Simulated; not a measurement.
# Simulated STM of Mo(331), part 3 of 3

Wanted: filled- and empty-state images of Mo(331).

Plane-wave DFT, PBE-D3(BJ), built-in PAW (the session's first sound run).

So far. Step 2 (Relaxing the slab): The work function of the upper face is 4.25 eV.

## (3) Band densities for the images (continued)

Level of this step: plane-wave DFT, PBE-D3(BJ), built-in PAW; Tersoff-Hamann images.

Projected DOS per atom over height of the atomic layer and energy from the Fermi level. Layers: Mo2 Mo2 Mo2 Mo2 Mo2 Mo2 Mo2 Mo2 Mo2 Mo2 Mo2 Mo2 Mo from below.

Ten even steps from '0' (0.23 states/eV) to '9' (2.10 states/eV), each cell a mean:
```
6776667676777
8968766786779
8657666666558
9666665655667
8554434434466
6553333324555
6542122113555
5431111113445
5431111102445
7542111113546
8653233224759
8885555556879
7674443445757
8554444435467
6566545447555
4677679667654
3447987986554
3335443443343
3776776676663
1225556564331
0225666673221
0114665663110
```
Columns: height of the atomic layer (Å) from 8.68 to 16.9 (not evenly spaced); rows upwards: energy from the Fermi level (eV) from -4.97 to 2.1.

Band density in the cb plane at fractional x = 0.375, with atoms of Mo within 0.2 Å of it.

Ten steps, logarithmic in the rise over the least value, from '0' (0.00 × 1e-2 Å⁻³) to '9' (2.50 × 1e-2 Å⁻³), each cell a mean:
```
00001234666654457765433223455665543210000000
00001234455433456776432355444455443211000000
00001123344433356664323567534454433211000000
00000122334454333333335666545566533211000000
00000122334566532222334665456789754321000000
00001123346777753223444554357899864321000000
00011233456777764445654443346788765321000000
00123344555676544567764332346787654321000000
01234566665554334677775333556665543210000000
01245788765332333567764445766554332110000000
11346899986322333456543457776543321100000000
11346789996433443334433457766543211000000000
01245677875434554223333456654443211000000000
01234555554335664323334344445443211000000000
01223455443334554333444333455544321000000000
01123455543334443334444333455554321000000000
00123455554333444333444333455655321000000000
00123456665444444333344333455555421100000000
00112456665443444333344333445555421100000000
00012345665433344333454443445555432100000000
00012345665543333333445543346665432100000000
00011245666764323333444433357766542110000000
00001245677874323444433323467776543210000000
00001235677864346655443223567776543210000000
```
Columns run along c (16.0 Å, from fractional 0.23 to 0.85 of the cell), rows up along b (10.0 Å). Atoms in or near the plane, at fractional coordinates: Mo at (0.40, 0.74), Mo at (0.57, 0.84), Mo at (0.66, 0.75).

Band density in the cb plane at fractional x = 0.375, with atoms of Mo within 0.2 Å of it.

Values in units of 1e-2 Å⁻³, 13 rows by 16 columns, each cell a mean:
```
0.0 0.1 0.8 2.5 1.5 1.9 4.1 1.2 0.6 1.0 1.8 1.7 0.6 0.1 0.0 0.0
0.0 0.1 0.5 1.3 1.3 1.3 2.0 0.8 2.1 2.7 1.2 1.5 0.7 0.2 0.0 0.0
0.0 0.1 0.6 1.8 3.9 1.9 0.4 0.7 2.6 1.9 4.4 7.9 1.2 0.2 0.0 0.0
0.0 0.3 0.9 2.7 6.3 4.1 1.3 2.3 1.2 0.6 4.6 7.6 1.5 0.2 0.0 0.0
0.1 0.7 2.6 2.6 2.3 1.1 3.1 4.6 1.1 1.0 2.8 3.1 0.8 0.1 0.0 0.0
0.2 1.6 9.0 5.3 0.6 0.7 2.0 2.8 1.2 5.1 2.5 1.2 0.3 0.0 0.0 0.0
0.2 1.3 7.3 5.2 0.8 1.9 0.7 0.6 0.7 3.5 2.5 0.8 0.2 0.0 0.0 0.0
0.1 0.8 2.2 1.6 0.9 2.5 0.7 0.9 0.8 1.6 1.9 0.7 0.1 0.0 0.0 0.0
0.1 0.6 1.8 1.3 0.7 1.1 0.6 1.3 1.0 0.9 2.1 1.0 0.2 0.0 0.0 0.0
0.1 0.5 2.1 2.1 0.8 1.0 0.7 0.9 0.9 0.8 2.1 1.4 0.3 0.0 0.0 0.0
0.1 0.4 1.7 2.3 0.9 1.0 0.7 1.0 1.2 0.9 2.5 2.0 0.4 0.1 0.0 0.0
0.0 0.3 1.5 3.5 1.8 0.6 0.6 0.9 1.6 1.0 3.9 2.6 0.6 0.1 0.0 0.0
0.0 0.2 1.2 4.0 3.7 0.9 1.5 0.9 0.5 1.0 5.7 3.2 0.7 0.1 0.0 0.0
```
Columns run along c (16.0 Å, from fractional 0.23 to 0.85 of the cell), rows up along b (10.0 Å). Atoms in or near the plane, at fractional coordinates: Mo at (0.40, 0.74), Mo at (0.57, 0.84), Mo at (0.66, 0.75).

Band density in the cb plane at fractional x = 0.375, with atoms of Mo within 0.2 Å of it.

Ten steps, logarithmic in the rise over the least value, from '0' (0.00 Å⁻³) to '9' (0.43 Å⁻³), each cell a mean:
```
00001234567654457765443333456665543210000000
00001234566654556776433455444455543210000000
00001124456555556655434667544455543210000000
00001123456655555444445677655677643211000000
00001123456777654444446776557899854211000000
00001234457888864444455554457899864311000000
00011234567888865455655433357899864310000000
00112345566777755567765432356788754210000000
00123566766554444577765443456666543210000000
01134689876433334567764557776655432100000000
01235789986433344556544568876554321100000000
01235689986434444444443456776554321000000000
01234688875445665444433446776554321000000000
01234567764445664444444445566554311000000000
01124566553334554334454444556554321000000000
00123455543334444334454444456654321000000000
00123455554333444334454434456654321000000000
00123456654333344333444433456655421100000000
00123455655433444433444433446665432100000000
00112355665433344433455443456665432100000000
00012345666543334434455543456766432100000000
00012345677654333333445543457766532110000000
00011345677764334444444333467776542110000000
00001235678865445654433333467776543210000000
```
Columns run along c (16.0 Å, from fractional 0.23 to 0.85 of the cell), rows up along b (10.0 Å). Atoms in or near the plane, at fractional coordinates: Mo at (0.40, 0.74), Mo at (0.57, 0.84), Mo at (0.66, 0.75).

By hand: a state at energy E under a flat barrier decays with κ = 0.512 √(barrier in eV) Å⁻¹. For the window at +0.05 V the mean barrier is 4.25 − (+0.03) = 4.22 eV, so κ = 1.05 Å⁻¹ for states at the zone centre; the fit gives 1.07 Å⁻¹. The two agree.

Over the biases and setpoints the corrugation runs from 0.76 to 1.4 Å.

## (4) The same run with other settings

A run with a changed input: it repeats the earlier run that gave the images with kpoints.mp_grid.grid from [14, 6, 1] to [4, 2, 1]; its output block differs too.

File input.yaml:

```yaml
crystal:
  lattice:
    - [4.45477272, 0.0, 0.0]
    - [-2.22738636, 9.70895205, 0.0]
    - [0.0, 0.0, 25.6719147403]
  atoms:
    - { symbol: Mo, position: [0.263157895, 0.52631579, 0.3311011308] }
    - { symbol: Mo, position: [0.684210525, 0.36842105, 0.3451760366] }
    - { symbol: Mo, position: [0.10526316, 0.21052632, 0.3592509423] }
    - { symbol: Mo, position: [0.52631579, 0.05263158, 0.3733258481] }
    - { symbol: Mo, position: [0.94736842, 0.89473684, 0.3874007539] }
    - { symbol: Mo, position: [0.368421055, 0.73684211, 0.4014756596] }
    - { symbol: Mo, position: [0.789473685, 0.57894737, 0.4155505654] }
    - { symbol: Mo, position: [0.210526315, 0.42105263, 0.4296254712] }
    - { symbol: Mo, position: [0.632398726, 0.2647950485, 0.4398298547] }
    - { symbol: Mo, position: [0.0529486644, 0.1060332709, 0.4535924173] }
    - { symbol: Mo, position: [0.4749473991, 0.9498553289, 0.4683221451] }
    - { symbol: Mo, position: [0.8950677594, 0.7902687809, 0.4831771277] }
    - { symbol: Mo, position: [0.3156125324, 0.6312772457, 0.4987842152] }
    - { symbol: Mo, position: [0.736614447, 0.4734151164, 0.5131343534] }
    - { symbol: Mo, position: [0.1572557918, 0.3149523168, 0.5261009955] }
    - { symbol: Mo, position: [0.5788199567, 0.1581446862, 0.5389631566] }
    - { symbol: Mo, position: [-0.0008385732, -0.000994592, 0.5529570549] }
    - { symbol: Mo, position: [0.4206353549, 0.8417059942, 0.5672041196] }
    - { symbol: Mo, position: [0.8403408792, 0.6806343736, 0.5837380885] }
    - { symbol: Mo, position: [0.2632599799, 0.5267203422, 0.5960379918] }
    - { symbol: Mo, position: [0.684526937, 0.3693816007, 0.6076271949] }
    - { symbol: Mo, position: [0.1055926259, 0.2115536486, 0.6199079641] }
    - { symbol: Mo, position: [0.5290580757, 0.0586169972, 0.6326437672] }
    - { symbol: Mo, position: [0.9490766397, 0.8987953406, 0.6448426108] }
    - { symbol: Mo, position: [0.3747397856, 0.7494167309, 0.6565672438] }
kpoints:
  mp_grid: { grid: [4, 2, 1] }
hamiltonian:
  xc: pbe
  dispersion: d3bj
scf:
  occupations: { method: fermi_dirac, width: 0.05 }
  convergence: { dr2_threshold: 1.0e-09 }
  n_extra_bands: 46
efield:
  axis: 3
  dipole_correction: true
  ramp_position: 0.97
  ramp_width: 0.06
output:
  band_densities: [{ e_range: [-0.4, 0] }, { e_range: [0, 0.4] }]
  write_potential: true
  write_density: true
  volumetric_format: npy
```

The run is started by

```
$ dft run input.yaml --threads 4 --pin off --max-ram 12288MiB --backend cpu --events-out ev --progress --plain --runs-dir out
```

Numbers of over 12 decimals in the logs are rounded to 6 here.

The program printed:

```text
[...]
Crystal: 25 atoms, lattice volume = 1110.340 Å³
Basis set: ecut = 420 eV, 21791 PW (Γ)
Bands: 221, of which v1, the nominal top of the filled ones, is band 175 counted from 1 (174 counted from 0)
Symmetry: 1 space group operations
[...]
k-points: 6 of 8 (time reversal used)
[...]
SCF iter   1: F=—  HF=-123897.193261 eV  |F-HF|=—  |Δ(HF+E_count)|=         —  Δρ=4.50e-3  dr2=4.79e-1  ethr=1.77e-3  p=-0.013 e·Å  D=-2.07e-3 V/Å  ΔV_dip=0.05 eV  dr2_dipole=2.30e-3  V_vac-E_F(+/−)=4.27/4.22 eV  ⟨swp⟩=9.8  Hψ=6515  notcnv=0  defer=22
[...]
SCF iter  12: F=-123897.179305 eV  HF=-123897.179305 eV  |F-HF|=1.02e-10  |Δ(HF+E_count)|=  4.80e-10  Δρ=8.49e-8  dr2=1.48e-10  ethr=1.00e-12  p=-0.031 e·Å  D=-5.09e-3 V/Å  ΔV_dip=0.13 eV  dr2_dipole=5.52e-12  V_vac-E_F(+/−)=4.27/4.14 eV  ⟨swp⟩=2.0  Hψ=2381  notcnv=0
[...]
SCF 1 converged in 12 iterations: F = -123897.179305 eV  dr2 = 1.48e-10
[...]
WARN: The output density's exchange-correlation potential varies sharply where the density is thin. Do not read a vacuum level from v_tot or v_xc, or from such a field of the output density. On a cell that repeats whose density bears no net charge and no dipole along the vacuum's axis use v_es (v_loc + v_h of the components); under efield.dipole_correction with no amplitude use v_es + v_field, which holds any externa [...]
SCF converged after 12 iterations
Free energy (F): -123897.179305 eV
[...]
Internal energy: -123896.998471 eV  (E = F + TS)
E sigma→0 (E₀):  -123897.088888 eV
Entropy (-TS):   -0.180834 eV (-7.233 meV/atom)
Fermi energy:    4.744952 eV
Dipole field:    D = -0.005091 V/Å  (p = -0.031242 e·Å, saw-weighted, corrected)
Work function:   Φ+ = 4.2741 eV   Φ− = 4.1434 eV
[...]
--- Band table (eV; the first three rows and the last of 6) ---
  k-point 0: bands = [... 171 lower, 4.5102, 4.5454, 4.6458, 4.6836, 4.7035, 4.9937, 5.0469, 5.0783, ... 42 higher]
  k-point 1: bands = [... 171 lower, 4.2836, 4.4028, 4.4317, 4.4881, 4.6767, 4.7961, 5.1050, 5.1596, ... 42 higher]
  k-point 2: bands = [... 171 lower, 4.4214, 4.5562, 4.6251, 4.6898, 4.8580, 4.8826, 4.9702, 5.0799, ... 42 higher]
  k-point 5: bands = [... 171 lower, 4.3895, 4.4087, 4.5455, 4.7351, 4.7424, 4.9698, 5.0467, 5.0900, ... 42 higher]
--- Band densities, each state counted as filled ---
  window                                       electrons  max residual (eV)  cut levels
  e_range: [-0.4, 0]                           10.500000             2.3e-6           0
  e_range: [0, 0.4]                             8.250000             3.0e-5           0
```

Run time: 28 s. Hardware: 4 threads of Intel Xeon 6975P-C (Granite Rapids), shared host; peak memory 4.1 GiB; 1.8 min of CPU time.

```
                                    quantity  this run  earlier run  difference
              work function, upper face (eV)     4.274        4.247       0.027
              work function, lower face (eV)     4.143        4.124       0.019
               dipole along the normal (e·Å)  -0.03124     -0.02936     -0.0019
              decay constant at -0.4 V (Å⁻¹)     1.132        1.106       0.026
corrugation at -0.4 V, setpoint from 3 Å (Å)     1.183        1.142       0.041
              decay constant at +0.4 V (Å⁻¹)     1.067        1.068     -0.0015
corrugation at +0.4 V, setpoint from 3 Å (Å)     1.290        1.299     -0.0090
```

What moves beyond 0.01 in its unit (for the dipole 0.5 % and 5e-5 e·Å, for corrugations under 0.1 Å a tenth of their size): dipole along the normal (-0.00188 e·Å), corrugation at -0.4 V, setpoint from 3 Å (+0.0408 Å), work function, upper face (+0.0271 eV), decay constant at -0.4 V (+0.0259 Å⁻¹) and work function, lower face (+0.0193 eV).

The change shows in the results, which are not taken further.

## (5) A changed input

Another changed input: it repeats the earlier run that gave the images with total_charge to -1, scf.mixing.algorithm to anderson, scf.mixing.beta to 0.5, scf.mixing.ndim to 4 and crystal.symmetry to detect: false; its output block differs too.

Edit input.yaml of step 4 so:

```diff
@@ -31,4 +31,5 @@
     - { symbol: Mo, position: [0.3747397856, 0.7494167309, 0.6565672438] }
+  symmetry: { detect: false }
 kpoints:
-  mp_grid: { grid: [4, 2, 1] }
+  mp_grid: { grid: [14, 6, 1] }
 hamiltonian:
@@ -40,2 +41,3 @@
   n_extra_bands: 46
+  mixing: { algorithm: anderson, beta: 0.5, ndim: 4 }
 efield:
@@ -50 +52,2 @@
   volumetric_format: npy
+total_charge: -1
```

The program printed:

```text
Error: efield: with total_charge ≠ 0 without external_charges — the saw-weighted dipole of a charged cell depends on the ramp position (the isolated-slab reference a dipole correction restores does not exist for a charged slab), so the field energy is ill-defined under the jellium convention; neutralise the cell or drop the efield: block, which crystal.periodic lets a charged slab do
```

The job ended after 0.02 s (4 threads; peak memory 0.043 GiB).

The program refused the input before any cycle.

The program's message: “Error: efield: with total_charge ≠ 0 without external_charges — the saw-weighted dipole of a charged cell depends on the ramp position (the isolated-slab reference a dipole correction restores does no …”

## (6) Outcome

| Item | Value |
| --- | --- |
| work function | 4.25 eV |
| filled states, sample bias -0.05 V, setpoint the mean density at 3 Å | corrugation 1.1 Å, highest over Mo |
| filled states, sample bias -0.05 V, setpoint the mean density at 5 Å | corrugation 0.81 Å, highest over Mo |
| filled states, sample bias -0.4 V, setpoint the mean density at 3 Å | corrugation 1.1 Å, highest over Mo |
| filled states, sample bias -0.4 V, setpoint the mean density at 5 Å | corrugation 0.82 Å, highest over Mo |
| filled states, sample bias -1.2 V, setpoint the mean density at 3 Å | corrugation 1.1 Å, highest over Mo |
| filled states, sample bias -1.2 V, setpoint the mean density at 5 Å | corrugation 0.76 Å, highest over Mo |
| empty states, sample bias +0.05 V, setpoint the mean density at 3 Å | corrugation 1.3 Å, highest over Mo |
| empty states, sample bias +0.05 V, setpoint the mean density at 5 Å | corrugation 1.0 Å, highest over Mo |
| empty states, sample bias +0.4 V, setpoint the mean density at 3 Å | corrugation 1.3 Å, highest over Mo |
| empty states, sample bias +0.4 V, setpoint the mean density at 5 Å | corrugation 1.1 Å, highest over Mo |
| empty states, sample bias +1.2 V, setpoint the mean density at 3 Å | corrugation 1.4 Å, highest over Mo |
| empty states, sample bias +1.2 V, setpoint the mean density at 5 Å | corrugation 1.1 Å, highest over Mo |

What this shows: The bright spots lie over Mo in the filled states and over Mo in the empty states, with corrugations from 0.76 to 1.4 Å. Between 3 and 5 Å the density falls as exp(−2κz) with κ from 1.01 to 1.14 Å⁻¹, so the current drops by a factor of 7.5 to 9.7 per ångström. On this stepped face the corrugation is mostly the profile of the step. Windows of 0.1 eV or less hold few states of the mesh, so their images are sensitive to sampling. The Tersoff-Hamann model takes an s-wave tip and leaves out forces between tip and sample. The in-plane cell was held at the value typed in, not relaxed. Spin-orbit coupling is left out, which matters for the bands of elements this heavy.

[Logs are printed without paths, hosts, clocks, repeated set-up lines and the standing remarks that a program may print on its own settings, such as how far it seeks lower states.]

[Hosts, paths, dates, database ids (printed as entryN), source tags and the programs' standing remarks are cut or masked in the printed files.]
